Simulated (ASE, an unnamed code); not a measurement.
# Structural relaxation of C(100)/Li2S(111) interface (159 atoms), part 2 of 2

Aim: bring C(100)/Li2S(111) interface (159 atoms) to a nearby minimum of the energy and see what moves.

unnamed code; Kohn-Sham DFT, RPBE, PAW (set soft_2), plane waves.

The cell: 96 C, 21 S and 42 Li. The host structure and its lattice constant were typed by rule, without a check against the phase diagram.

So far. Step 3 (Relaxation): The relaxation changed the energy by -248 meV/atom, and atoms moved by 0.48 Å r.m.s., 0.98 Å at most.

### 5. Single point at the relaxed geometry (continued)

Planar average of the electrostatic potential energy along the normal, with the Fermi level as zero, after a running mean with a triangular window 4 Å wide at its base:

```
height (Å)  potential energy (eV)
       0.0                  -7.40
       0.4                  -9.60
       1.0                 -11.50
       1.4                 -12.10
       1.9                 -12.27
       2.3                 -12.26
       2.7                 -12.25
       3.3                 -11.82
       3.7                 -10.83
       4.3                  -8.25
       4.7                  -5.66
       5.1                  -3.22
       5.6                  -1.14
       6.0                  -0.69
       6.6                  -1.24
       7.0                  -1.84
       7.4                  -2.04
       8.0                  -1.63
       8.4                  -1.11
       8.9                  -0.84
       9.3                  -1.17
       9.7                  -1.75
      10.3                  -2.30
      10.7                  -2.27
      11.3                  -1.64
      11.7                  -1.08
      12.1                  -0.81
      12.6                  -1.11
      13.0                  -1.59
      13.6                  -1.97
      14.0                  -1.84
      14.4                  -1.45
      15.0                  -1.32
      15.4                  -2.01
      15.9                  -4.22
      16.3                  -6.58
```

Electrostatic potential energy in the ca plane at fractional y = 0.285, with atoms of C and Li and S within 0.2 Å of it. With pseudopotentials it is smooth inside the atoms' cores, unlike the true potential.

Ten even steps from '0' (-34 eV) to '9' (10 eV), each cell a mean:
```
85235678986104884127999999985226882121699999
75247898865336998678999999998778997557999998
01688876666889999999999999998999998899999985
23788720058999999999877899853589852379999996
01688841268999999999866899732379863479999983
33578888756899999999989999987899998899999996
84147888875348999999999999999999999989999999
97643588872006999999999999999999999988999999
99610168886348999999999999999999999999999999
98865678875358999999888999866899988899999999
87788888512589999999755898411489864689999999
01688987401589999999877899743699977899999983
00588862267899999998899999999999999999899983
66887652268999999622379975589999999985458997
76567677889999998412159852269999999984247998
70006888887679999854689987789999999998889999
84236889872016999999999999999999999999999999
99864677885348999889999999999889999867899999
99887512788889999889999999999889999877899999
99998755423789999998999999999999999999999999
56889887200599999975689998889999999999889997
14788887656899999986789999899999999999989985
77863357889999999999999999999999999888999998
98740038898889997668999999997557984113799999
```
Columns run along c (16.5 Å; values clipped at the 3rd and 97th percentile), rows up along a (14.6 Å). Atoms in or near the plane, at fractional coordinates: C at (0.22, 0.15), C at (0.10, 0.65), C at (0.26, 0.68), C at (0.01, 0.49), C at (0.17, 0.83), C at (0.05, 0.34), Li at (0.79, 0.83), S at (0.43, 0.40), Li at (0.58, 0.40), Li at (0.87, 0.41), Li at (0.40, 0.97), Li at (0.68, 0.98), S at (0.82, 0.98).

Valence density in the ca plane at fractional y = 0.285, with atoms of C and Li and S within 0.2 Å of it. It is the smooth field of the valence electrons, not physical close to the nuclei.

Ten steps, logarithmic in the rise over the least value, from '0' (0.0 e/Å³) to '9' (6.3 e/Å³), each cell a mean:
```
35666543345666436983000000005995346556531012
56664323456765422541000000012331234555321124
67643345555432100011110001234322113332110135
77533467764210000011122113455543258830000246
77533466664210000001133113466653248721000246
67653334555431000011110012344432112222110135
46664322456664210122211000122211112344321013
24666543346775311123322100011100012344321001
13567754346765311123322111222211011233210000
23456554456654210112221123455432111111100001
45443334567642100001354124566542146310000013
66532234676531000111232123555542123211000135
77533456665310001344331112333321000111101246
65444566653100013566553236521100000015751135
56655554433211124555653259830000000016861123
56765432235543113455542113311100001112210013
45665432346764211233221001122210012343321002
13456654446654210111100001122211123455421000
01345666544432100112110000111110123455421000
22223456666532101234432100011000011233211012
55432235677531012355543211111100000111111134
66543344555421001345543211122110001111111235
44456665432211101233321100111111123444311123
23467764323344322541110000012662245656431011
```
Columns run along c (16.5 Å), rows up along a (14.6 Å). Atoms in or near the plane, at fractional coordinates: C at (0.22, 0.15), C at (0.10, 0.65), C at (0.26, 0.68), C at (0.01, 0.49), C at (0.17, 0.83), C at (0.05, 0.34), Li at (0.79, 0.83), S at (0.43, 0.40), Li at (0.58, 0.40), Li at (0.87, 0.41), Li at (0.40, 0.97), Li at (0.68, 0.98), S at (0.82, 0.98).

Mean Löwdin charges: C +0.01, Li +0.66, S -1.09 e (they miss 0.81 % of the electrons, so they add up to more than the cell's charge). Within 0.4 eV of the Fermi level the largest share is C p (70 % of the projected weight).

Local excerpt of 10 atoms (numbers count through the whole input) about S127, one of the 21 S atoms; x, y, z are measured from there.

```
 atom      x      y      z  distance (Å)  Löwdin charge (e)
 S127   0.00   0.00   0.00          0.00              -1.16
Li126   0.02   0.00  -2.38          2.38               0.64
Li131   0.02   0.02   2.38          2.38               0.64
Li101   1.66   1.65  -0.67          2.44               0.64
Li102   2.23  -0.56   0.82          2.44               0.64
Li120  -1.65  -1.64   0.79          2.45               0.65
Li128   0.61  -2.27  -0.73          2.46               0.65
Li129  -0.54   2.29   0.74          2.46               0.65
Li119  -2.24   0.65  -0.83          2.48               0.65
  S97   1.66   1.70  -2.99          3.82              -1.16
```

### 6. Summary of results

| Property | Result |
| --- | --- |
| energy change in the relaxation | -247.9 meV/atom |
| r.m.s. displacement | 0.482 Å |
| largest displacement | 0.984 Å |
| free energy per atom | -326.1622 eV/atom |
| density | 2.128 g/cm³ |
| pressure | 6.222 GPa |
| r.m.s. force component | 0.0057 eV/Å |
| wall time of the 3 DFT runs | 18 min |

**Reading.** Relaxation lowers the energy by 248 meV/atom and moves atoms by 0.48 Å r.m.s.; the r.m.s. force component goes from 1.0 to 0.0057 eV/Å, the pressure goes from -0.47 to 6.2 GPa. From the first step to the last the energy fell by 39.412 eV, and the largest move was 0.98 Å (S112). 3 levels are partly filled, by over 2 % (on the run's k-points): no clear gap opens at this level. Levels of broken or missing bonds inside a gap of the host would look the same.

What to keep in mind: The stress is far from hydrostatic: its diagonal is 3.8, 9.8, 5.1 GPa, compression counted positive. The pressure of 6.2 GPa says that the cell would expand at this level of theory.

Wall times in the study that this comes from, which may hold more runs than are used here (Li14C32S7, 159 atoms), on shared hosts:

| program | run | level | k-mesh | cutoff | hardware | runs | wall time |
| --- | --- | --- | --- | --- | --- | --- | --- |
| ASE | building the cell | – | – | – | 1 thread of Intel Xeon at 2.80GHz (Skylake/Cascade Lake) | 1 | 1.1 s |
| unnamed code | SCF and DOS | RPBE | 1×2×1 | 420 eV | 4 threads of Intel Xeon 6975P-C (Granite Rapids) | 2 | 74 s to 1.7 min each |
| unnamed code | relaxation of atoms | RPBE | 1×2×1 | 420 eV | 4 threads of Intel Xeon 6975P-C (Granite Rapids) | 1 | 15 min |

[Logs are printed without paths, hosts, clocks, repeated set-up lines and the standing remarks that a program may print on its own settings, such as how far it seeks lower states.]

[Hosts, paths, dates, database ids (printed as entryN), source tags and the programs' standing remarks are cut or masked in the printed files.]
